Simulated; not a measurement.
# Simulated STM of 1T-NiI2, 3 layers, AA

Aim: Tersoff-Hamann images and vacuum spectra of 1T-NiI2, 3 layers, AA.

Method: plane-wave DFT, PBE-D4, built-in PAW, in the first sound run; inputs show where later runs differ.

### Step 1. The structure

The cell holds 9 atoms: 6 I and 3 Ni. Cell: a = 3.970 Å, b = 3.970 Å, c = 58.610 Å, α = 90.0°, β = 90.0°, γ = 120.0°. Vacuum lies along c.

### Step 2. Relaxing the slab

The starting cell is a guess, so the in-plane lattice and the atoms are relaxed first, with the slab cut off from its images along the normal.

The input, input.yaml:

```yaml
crystal:
  lattice:
    - [3.97, 0.0, 0.0]
    - [-1.985, 3.438120853, 0.0]
    - [0.0, 0.0, 58.6102693458]
  atoms:
    - { symbol: I, position: [0.6666666667, 0.3333333333, 0.3821855837] }
    - { symbol: Ni, position: [0.0, 0.0, 0.4026890138], spin: 2.0 }
    - { symbol: I, position: [0.3333333333, 0.6666666667, 0.4231924438] }
    - { symbol: I, position: [0.6666666667, 0.3333333333, 0.47949657] }
    - { symbol: Ni, position: [0.0, 0.0, 0.5], spin: -2.0 }
    - { symbol: I, position: [0.3333333333, 0.6666666667, 0.52050343] }
    - { symbol: I, position: [0.6666666667, 0.3333333333, 0.5768075562] }
    - { symbol: Ni, position: [0.0, 0.0, 0.5973109862], spin: 2.0 }
    - { symbol: I, position: [0.3333333333, 0.6666666667, 0.6178144163] }
  periodic: [true, true, false]
magnetization:
  spin_polarized: true
kpoints:
  mp_grid: { grid: [8, 8, 1] }
hamiltonian:
  xc: pbe
  dispersion: d4
scf:
  occupations: { method: fermi_dirac, width: 0.05 }
  convergence: { dr2_threshold: 1.0e-09 }
relax:
  f_tol: 0.015
  max_steps: 90
  cell: {}
output:
  write_potential: true
  write_density: true
  volumetric_format: npy
```

The run is started by

```console
$ dft run input.yaml --threads 4 --pin off --max-ram 12288MiB --backend cpu --events-out ev --progress --plain --runs-dir out
```

Numbers of over 12 decimals in the logs are rounded to 6 here.

What it wrote:

```text
Warning: relax.cell: scf.convergence.dr2_threshold = 1e-9 eV is looser than the 1.58750058134e-10 eV advised for a relaxation that steers and ends on the stress (1e-10 eV for each atom of the cell: 9, times the square of relax.cell.stress_2d_tol = 0.05 N/m over 23.8 Å (the atoms' height at the walk's start and 5 Å past either face), 2.100e-2 GPa, over a crystal's default 0.05). What an SCF threshold leaves in a stress goes as its square root, and in the free energy as the threshold itself, and one threshold admits the most on a small cell: [figures from the program's tests cut] Set scf.convergence.dr2_threshold to 1.58750058134e-10 eV or tighter. [rest of the remark cut]
Engine: dft, aarch64-unknown-linux-gnu
Pseudopotentials: kind: paw
Pseudopotential: I, paw, valence charge 17, recommended cutoff 420 eV (normal), I.paw
Pseudopotential: Ni, paw, valence charge 18, recommended cutoff 420 eV (normal), Ni.paw
Functional definition: PBE
  parameter kappa = 0.804
  parameter beta = 0.066725
  exchange = pbe_x(kappa = kappa, mu = beta*pi^2/3)
  correlation = pbe_c(beta = beta)
Crystal: 9 atoms, lattice volume = 799.991 Å³
Basis set: ecut = 420 eV, 15819 PW (Γ), exchange–correlation on 54×54×800 points (8 copies of the dense FFT grid, shifted against one another)
Bands: 98, of which v1, the nominal top of the filled ones, is band 78 counted from 1 (77 counted from 0)
Symmetry: 12 space group operations
Space group: P-3m1 (ITA 164), of the structure as read, at distance tolerance 9.3e-5 Å
Magnetic group: BNS 164.85 (UNI 1315), of the structure as read, at distance tolerance 9.3e-5 Å
k-points: 10 of 64
Non-local potential: I, projectors of the file, l = 0: 2, l = 1: 2, l = 2: 2, l = 3: 2
Non-local potential: Ni, projectors of the file, l = 0: 3, l = 1: 2, l = 2: 3, l = 3: 1
PAW form: soft (Blöchl's): semilocal exchange-correlation on the pseudo side does not see the compensation charge
PAW one-centre angular grid: I, 590 points (default); XC on 64 Gauss nodes
PAW one-centre angular grid: Ni, 590 points (default); XC on 64 Gauss nodes
Initial density: superposition of atomic densities (neutral atoms: chi_scale 0, normalization atom)
Starting moments: Σ|m| = 6 μB on 3 of 9 sites
Initial wavefunctions: pseudopotential atomic-orbital guess
Functional: x = pbe(κ = 0.804, μ = 0.219515), c = pbe(β = 0.066725)
iter 1 solved again at ethr=1.33e-3 eV; its pass at ethr=3.10e-3 eV (dr2=2.08e0 eV) is discarded
SCF iter   1: F=—  HF=-62592.836303 eV  |F-HF|=—  |Δ(HF+E_count)|=         —  Δρ=2.00e-2 (↑1.52e-2 ↓2.00e-2)  dr2=2.06e0  dr2_m=1.50e0  M=1.999 μB ∫|m|=5.839 μB  β_m=0.30  ethr=1.33e-3  ⟨swp⟩=6.2  Hψ=15993  notcnv=0  defer=8
Mixer restart at iter 1: flushing history
preconditioner: auto → Resta (q_TF=auto, 2.078 Å⁻¹)  ε∞=2.3  [insulator: Δε(μ)=0.648 eV  Ē_g=9.841 eV  σ=0.050 eV  W_gap=1.00  n_scr=152 (ndim 8)  ℏωp=11.1 eV  f_vac=0.702  D(μ)=0.02/eV (n_scr^D=0)  ε∞_Penn≈2.3  vacuum switching on, ρ_ref=7.0e-3 e/Å³]
spin=Collinear: Resta preconditioning applied to the charge; magnetization (m = ρ↑ − ρ↓) channel mixes plain (no charge-response kernel on spin).
SCF iter   2: F=—  HF=-62595.558903 eV  |F-HF|=—  |Δ(HF+E_count)|=    2.72e0  Δρ=1.39e-2 (↑1.15e-2 ↓1.39e-2)  dr2=5.31e-1  dr2_m=9.09e-1  M=1.999 μB ∫|m|=5.861 μB  β_m=0.56  ethr=1.32e-3  ⟨swp⟩=4.7  Hψ=3639  notcnv=0  defer=50
SCF iter   3: F=—  HF=-62598.651947 eV  |F-HF|=—  |Δ(HF+E_count)|=    3.09e0  Δρ=1.90e-2 (↑1.48e-2 ↓1.90e-2)  dr2=5.00e0  dr2_m=6.65e-1  M=1.984 μB ∫|m|=5.693 μB  β_m=0.20  ethr=3.40e-4  ⟨swp⟩=4.0  Hψ=4820  notcnv=0  defer=214  recentre
SCF iter   4: F=—  HF=-62597.945885 eV  |F-HF|=—  |Δ(HF+E_count)|=   7.06e-1  Δρ=7.68e-3 (↑6.71e-3 ↓7.68e-3)  dr2=1.33e-1  dr2_m=3.28e-1  M=1.997 μB ∫|m|=5.840 μB  β_m=0.46  ethr=3.40e-4  ⟨swp⟩=4.0  Hψ=4556  notcnv=0  defer=214
SCF iter   5: F=—  HF=-62598.916602 eV  |F-HF|=—  |Δ(HF+E_count)|=         —  Δρ=2.46e-3 (↑2.46e-3 ↓1.57e-3)  dr2=3.71e-2  dr2_m=1.50e-2  M=1.977 μB ∫|m|=5.762 μB  β_m=0.46  ethr=8.50e-5  ⟨swp⟩=4.5  Hψ=5212  notcnv=0  defer=211
SCF iter   6: F=—  HF=-62598.910426 eV  |F-HF|=—  |Δ(HF+E_count)|=   6.18e-3  Δρ=1.23e-3 (↑7.82e-4 ↓1.23e-3)  dr2=2.35e-2  dr2_m=2.02e-3  M=1.974 μB ∫|m|=5.737 μB  β_m=0.48  ethr=2.38e-5  ⟨swp⟩=3.0  Hψ=3598  notcnv=0  defer=212
SCF iter   7: F=—  HF=-62598.909744 eV  |F-HF|=—  |Δ(HF+E_count)|=   6.82e-4  Δρ=1.04e-3 (↑1.04e-3 ↓5.91e-4)  dr2=2.47e-2  dr2_m=9.98e-4  M=1.972 μB ∫|m|=5.734 μB  β_m=0.42  ethr=1.51e-5  ⟨swp⟩=3.0  Hψ=4099  notcnv=0  defer=213
SCF iter   8: F=—  HF=-62598.908261 eV  |F-HF|=—  |Δ(HF+E_count)|=   1.48e-3  Δρ=4.23e-4 (↑4.23e-4 ↓2.75e-4)  dr2=2.72e-3  dr2_m=1.24e-4  M=1.970 μB ∫|m|=5.728 μB  β_m=0.39  ethr=1.51e-5  ⟨swp⟩=2.0  Hψ=2536  notcnv=0  defer=211
SCF iter   9: F=—  HF=-62598.907877 eV  |F-HF|=—  |Δ(HF+E_count)|=   3.84e-4  Δρ=7.16e-5 (↑5.60e-5 ↓7.16e-5)  dr2=1.50e-4  dr2_m=1.10e-5  M=1.969 μB ∫|m|=5.725 μB  β_m=0.46  ethr=1.74e-6  ⟨swp⟩=3.0  Hψ=2828  notcnv=0  defer=211
SCF iter  10: F=—  HF=-62598.907845 eV  |F-HF|=—  |Δ(HF+E_count)|=   3.24e-5  Δρ=3.26e-5 (↑3.26e-5 ↓3.18e-5)  dr2=1.13e-5  dr2_m=3.72e-6  M=1.969 μB ∫|m|=5.724 μB  β_m=0.73  ethr=9.62e-8  ⟨swp⟩=3.0  Hψ=3566  notcnv=0  defer=211
SCF iter  11: F=—  HF=-62598.907850 eV  |F-HF|=—  |Δ(HF+E_count)|=   4.93e-6  Δρ=3.10e-5 (↑3.10e-5 ↓8.23e-6)  dr2=8.03e-6  dr2_m=1.46e-6  M=1.969 μB ∫|m|=5.723 μB  β_m=0.67  ethr=7.22e-9  ⟨swp⟩=3.2  Hψ=4216  notcnv=0  defer=212
SCF iter  12: F=—  HF=-62598.907849 eV  |F-HF|=—  |Δ(HF+E_count)|=   4.58e-7  Δρ=1.53e-5 (↑1.53e-5 ↓5.36e-6)  dr2=1.93e-6  dr2_m=5.03e-7  M=1.969 μB ∫|m|=5.723 μB  β_m=0.79  ethr=5.15e-9  ⟨swp⟩=3.0  Hψ=2792  notcnv=0  defer=212
SCF iter  13: F=—  HF=-62598.907849 eV  |F-HF|=—  |Δ(HF+E_count)|=   6.15e-9  Δρ=7.23e-6 (↑7.23e-6 ↓3.86e-6)  dr2=4.93e-7  dr2_m=1.08e-7  M=1.969 μB ∫|m|=5.723 μB  β_m=0.68  ethr=1.24e-9  ⟨swp⟩=3.0  Hψ=2876  notcnv=0  defer=212
SCF iter  14: F=—  HF=-62598.907849 eV  |F-HF|=—  |Δ(HF+E_count)|=   5.39e-8  Δρ=8.99e-7 (↑5.35e-7 ↓8.99e-7)  dr2=1.57e-8  dr2_m=2.85e-9  M=1.969 μB ∫|m|=5.723 μB  β_m=0.84  ethr=3.16e-10  ⟨swp⟩=3.0  Hψ=3838  notcnv=0  defer=212
SCF iter  15: F=—  HF=-62598.907849 eV  |F-HF|=—  |Δ(HF+E_count)|=   2.35e-8  Δρ=5.53e-7 (↑5.53e-7 ↓5.48e-7)  dr2=7.53e-9  dr2_m=2.92e-10  M=1.969 μB ∫|m|=5.723 μB  β_m=0.77  ethr=1.01e-11  ⟨swp⟩=3.1  Hψ=3873  notcnv=0  defer=212
[...]
SCF iter   3: F=—  HF=-62600.940662 eV  |F-HF|=—  |Δ(HF+E_count)|=   2.13e-6  Δρ=6.71e-6 (↑6.71e-6 ↓6.01e-6)  dr2=5.80e-7  dr2_m=1.51e-8  M=1.992 μB ∫|m|=5.911 μB  β_m=0.47  ethr=2.46e-10  ⟨swp⟩=3.9  Hψ=4499  notcnv=0  defer=4
SCF iter   4: F=—  HF=-62600.940662 eV  |F-HF|=—  |Δ(HF+E_count)|=   1.07e-8  Δρ=5.31e-6 (↑3.97e-6 ↓5.31e-6)  dr2=3.41e-7  dr2_m=8.40e-8  M=1.992 μB ∫|m|=5.911 μB  β_m=0.67  ethr=2.46e-10  ⟨swp⟩=2.9  Hψ=4011  notcnv=0  defer=4
SCF iter   5: F=—  HF=-62600.940664 eV  |F-HF|=—  |Δ(HF+E_count)|=   1.09e-6  Δρ=5.99e-6 (↑4.21e-6 ↓5.99e-6)  dr2=3.75e-7  dr2_m=1.14e-7  M=1.992 μB ∫|m|=5.911 μB  β_m=0.83  ethr=2.19e-10  ⟨swp⟩=2.6  Hψ=2956  notcnv=0  defer=4
SCF iter   6: F=—  HF=-62600.940665 eV  |F-HF|=—  |Δ(HF+E_count)|=   1.29e-6  Δρ=2.86e-6 (↑2.67e-6 ↓2.86e-6)  dr2=2.27e-7  dr2_m=2.80e-10  M=1.992 μB ∫|m|=5.911 μB  β_m=0.70  ethr=2.19e-10  ⟨swp⟩=3.8  Hψ=4482  notcnv=0  defer=4
SCF iter   7: F=—  HF=-62600.940665 eV  |F-HF|=—  |Δ(HF+E_count)|=   1.89e-7  Δρ=2.59e-6 (↑2.59e-6 ↓1.69e-6)  dr2=1.37e-7  dr2_m=8.33e-9  M=1.992 μB ∫|m|=5.911 μB  β_m=0.56  ethr=1.45e-10  ⟨swp⟩=3.0  Hψ=3874  notcnv=0  defer=4
SCF iter   8: F=—  HF=-62600.940665 eV  |F-HF|=—  |Δ(HF+E_count)|=   1.17e-7  Δρ=6.24e-7 (↑6.24e-7 ↓5.70e-7)  dr2=6.80e-9  dr2_m=1.02e-9  M=1.992 μB ∫|m|=5.911 μB  β_m=0.59  ethr=8.80e-11  ⟨swp⟩=3.0  Hψ=3603  notcnv=0  defer=4
SCF iter   9: F=—  HF=-62600.940665 eV  |F-HF|=—  |Δ(HF+E_count)|=   2.21e-8  Δρ=9.89e-8 (↑7.87e-8 ↓9.89e-8)  dr2=6.66e-10  dr2_m=6.37e-12  M=1.992 μB ∫|m|=5.911 μB  β_m=0.51  ethr=4.36e-12  ⟨swp⟩=3.9  Hψ=4593  notcnv=0  defer=4
iter 10 met the thresholds in force, and the SCF goes on: an eigenvalue changes by 0.09 meV, over its tolerance of 0.05 meV (output.eigenvalues, Limitations)
SCF iter  10: F=-62600.940665 eV  HF=-62600.940665 eV  |F-HF|=8.29e-10  |Δ(HF+E_count)|=  3.78e-10  Δρ=1.74e-7 (↑1.16e-7 ↓1.74e-7)  dr2=3.84e-10  dr2_m=4.61e-11  M=1.992 μB ∫|m|=5.911 μB  β_m=0.68  ethr=1.00e-12  ⟨swp⟩=18.6  Hψ=15703  notcnv=0
iter 11 met the thresholds in force, and the SCF goes on: an eigenvalue changes by 0.06 meV, over its tolerance of 0.05 meV (output.eigenvalues, Limitations)
SCF iter  11: F=-62600.940665 eV  HF=-62600.940665 eV  |F-HF|=7.28e-12  |Δ(HF+E_count)|=  4.15e-10  Δρ=6.78e-8 (↑6.78e-8 ↓2.59e-8)  dr2=5.55e-11  dr2_m=6.81e-12  M=1.992 μB ∫|m|=5.911 μB  β_m=1.00  ethr=1.00e-12  ⟨swp⟩=7.7  Hψ=10349  notcnv=0
Mixer restart at iter 11: flushing history
SCF iter  12: F=-62600.940665 eV  HF=-62600.940665 eV  |F-HF|=8.15e-10  |Δ(HF+E_count)|=  5.89e-10  Δρ=9.10e-8 (↑9.10e-8 ↓4.44e-8)  dr2=1.31e-10  dr2_m=4.96e-12  M=1.992 μB ∫|m|=5.911 μB  ethr=1.00e-12  ⟨swp⟩=7.7  Hψ=9832  notcnv=0
SCF 8 converged in 12 iterations: F = -62600.940665 eV  dr2 = 1.31e-10
relax step   8: F+E_penalty+E_count = -62600.94066477 eV  Δ(F+E_penalty+E_count) = +1.725e-3 eV  max|allowed force component| = 1.244e-2 eV/Å  Δτ_max = 0.0000 Å  P = -0.001 N/m  Ω = 773.882 Å³  fix = [c, alpha, beta]  reactions: c -0.000 N/m  stress off target by 8.98e-4 N/m on what of the cell is left free  SCF on the basis re-selected at this cell (its energy is not comparable with the rows above)  (12 SCF iters)
basis re-selected at this cell: Δ(F+E_penalty+E_count) = +1.725e-3 eV, ΔP = +0.009 N/m vs the last step (what re-selecting the basis moved, of the pressure what is left beyond the Pulay correction that the steps carried, after the strain that the cell walked since its last selection, with what the two solves' SCF thresholds leave and, on support functions, any second-order correction that the steps lacked; it is no m [...]
WARN: The output density's exchange-correlation potential varies sharply where the density is thin. Do not read a vacuum level from v_tot or v_xc, or from such a field of the output density. On a cell that repeats whose density bears no net charge and no dipole along the vacuum's axis use v_es (v_loc + v_h of the components); under efield.dipole_correction with no amplitude use v_es + v_field, which holds any externa [...]
SCF converged after 12 iterations
an eigenvalue changed by more than its tolerance at an iteration that met the thresholds in force, so the SCF went on 2 times, its first undamped step at iteration 11: the last check found none over its tolerance
Magnetization: 1.9920 μB (78.9960 up, 77.0040 down)
Absolute magnetization: 5.9147 μB (∫|ρ↑−ρ↓|, with the PAW one-centre terms)
Spin contamination: 1.8549 ħ² per cell (⟨S²⟩ above its minimum at these occupations)
Per-site moments (μB) at R_I (Å): [(0.216131, 1.119596), (1.228931, 1.117956), (0.207295, 1.117956), (-0.199515, 1.117128), (-1.199145, 1.117128), (-0.199515, 1.117128), (0.207295, 1.117956), (1.228931, 1.117956), (0.216131, 1.119596)]
Free energy (F): -62600.940665 eV
Harris-Foulkes:  -62600.940665 eV  (|F-HF|=8.15e-10)
Internal energy: -62600.936819 eV  (E = F + TS)
E sigma→0 (E₀):  -62600.938742 eV
Entropy (-TS):   -0.003846 eV (-0.427 meV/atom)
Fermi energy:    -4.958277 eV
--- Per-component energies (eV) ---
  E_band       = -5573.255688
  E_kinetic    = 1975.252413
  E_local      = -1456033.095938  (includes V_loc(G=0)·N_el)
  E_nonlocal   = 1384.707294
  E_hartree    = 726147.026333
  E_xc         = -1016.917539
  E_vxc        = -1091.861501  (∫ρ·V_xc dr)
  E_paw        = -33802.768503  (= ΣΔE_a)
  E_vpaw       = -4102.316836  (= ΣTr[D̂ρ^β])
  E_aug_tail   = 0.001451  (compensation charges beyond the density's cutoff)
  E_ewald      = 698748.173586
  E_disp       = -3.315916  (pairwise vdW)
  E_smearing   = -0.003846  (= −TS)
  E_closure    = 0.000000  (closes the sum)
  Σ components = -62600.940665   (vs F -62600.940665, Δ=0.00e0)
--- Forces (eV/Å), atoms counted from 1 ---
  atom   1  I      0.00000000     0.00000000     0.00820783
  atom   2  Ni     0.00000000     0.00000000    -0.01243974
  atom   3  I     -0.00000000    -0.00000000     0.00423577
  atom   4  I      0.00000000    -0.00000000    -0.00106870
  atom   5  Ni     0.00000000     0.00000000     0.00000000
  atom   6  I     -0.00000000     0.00000000     0.00106870
  atom   7  I      0.00000000     0.00000000    -0.00423577
  atom   8  Ni     0.00000000    -0.00000000     0.01243974
  atom   9  I     -0.00000000    -0.00000000    -0.00820783
  max |Σ_I F_I| component: 1.73e-18 eV/Å
--- 2D stress c σ (N/m, compression-positive) ---
       -0.000898      -0.000000       0.000000
       -0.000000      -0.000898       0.000000
        0.000000       0.000000      -0.000000
  P = ½ c Tr σ = -0.0009 N/m
--- Band table (eV; the first three rows and the last of 20) ---
  k-point 0 ↑: bands = [... 74 lower, -5.8621, -5.1093, -5.1093, -5.1008, -5.1008, -4.0766, -4.0766, -1.3432, ... 16 higher]
  k-point 1 ↑: bands = [... 74 lower, -5.8256, -5.6583, -5.5426, -5.2000, -5.1864, -4.4894, -4.1475, -0.7929, ... 16 higher]
  k-point 2 ↑: bands = [... 74 lower, -6.0384, -5.9280, -5.7294, -5.3211, -5.3030, -4.6087, -4.2292, -1.4110, ... 16 higher]
  k-point 9 ↓: bands = [... 74 lower, -6.1682, -5.9298, -5.8435, -4.7072, -4.6624, -4.5282, -4.4674, -1.7461, ... 16 higher]
  the weakly bound empty levels are not read free of the cell's end (no_gap_told)
--- Relaxed structure (7 steps of the walk, 7 accepted, 1 SCFs on fresh bases) ---
  F+E_penalty+E_count = -62600.94066477 eV   max|allowed force component| = 1.244e-2 eV/Å   (the final SCF, on the basis selected at the relaxed cell)
  cell:  # Å, volume = 773.8815 Å³
    - [3.904677, 0.0, 0]
    - [-1.952338, 3.381549, 0]
    - [0, 0, 58.6102693458]
  atoms:
    - { symbol: I, position: [0.666667, 0.333333, 0.367445] }
    - { symbol: Ni, position: [0, 0, 0.393233] }
    - { symbol: I, position: [0.333333, 0.666667, 0.418900] }
    - { symbol: I, position: [0.666667, 0.333333, 0.474395] }
    - { symbol: Ni, position: [0, 0, 0.5] }
    - { symbol: I, position: [0.333333, 0.666667, 0.525605] }
    - { symbol: I, position: [0.666667, 0.333333, 0.581100] }
    - { symbol: Ni, position: [0, 0, 0.606767] }
    - { symbol: I, position: [0.333333, 0.666667, 0.632555] }
```

Wall time 5 min (4 threads of Arm Neoverse V2, shared host); peak memory 2.6 GiB.

The steps of the relaxation:

```csv
step,energy less that of the first step (eV),largest force component (eV/Å),volume (Å³)
1,0.0000,2.7102,799.99
2,-1.7800,0.6380,805.37
3,-1.9353,0.2197,797.55
4,-2.0000,0.0440,788.20
5,-2.0301,0.0338,778.44
6,-2.0344,0.0172,774.50
7,-2.0345,0.0124,773.88
8*,-2.0328,0.0124,773.88
```

Relaxation steps marked * repeat the geometry before them on a plane-wave basis chosen anew for their cell, so energy and pressure can jump there.

The run keeps the 12 symmetry operations that it works with, so distortions that break them were not tested.

```csv
cell as run,before,after,change
a (Å),3.970,3.905,-1.6 %
b (Å),3.970,3.905,-1.6 %
```

The atoms that moved most (Å, along periodic axes as changes of fractional coordinates times the final cell, across vacuum about the mean position):

```csv
atom,dx,dy,dz,length
I1,0.000,0.000,-0.864,0.864
I9,0.000,0.000,0.864,0.864
Ni8,0.000,0.000,0.554,0.554
Ni2,0.000,0.000,-0.554,0.554
I4,0.000,0.000,-0.299,0.299
I6,0.000,0.000,0.299,0.299
I3,0.000,0.000,-0.252,0.252
I7,0.000,0.000,0.252,0.252
```

This step gave:

* energy at zero smearing: -62600.9387 eV
* total moment: 1.992 μB

Site moment by atom:

```csv
atom,site moment (μB)
I1,0.22
Ni2,1.23
I3,0.21
I4,-0.20
Ni5,-1.20
I6,-0.20
I7,0.21
Ni8,1.23
I9,0.22
```

The lattice constant a goes from 3.970 to 3.905 Å.

(Part 1 of 5 ends here.)

[Logs are printed without paths, hosts, clocks, repeated set-up lines and the standing remarks that a program may print on its own settings, such as how far it seeks lower states.]

[Hosts, paths, dates, database ids (printed as entryN), source tags and the programs' standing remarks are cut or masked in the printed files.]
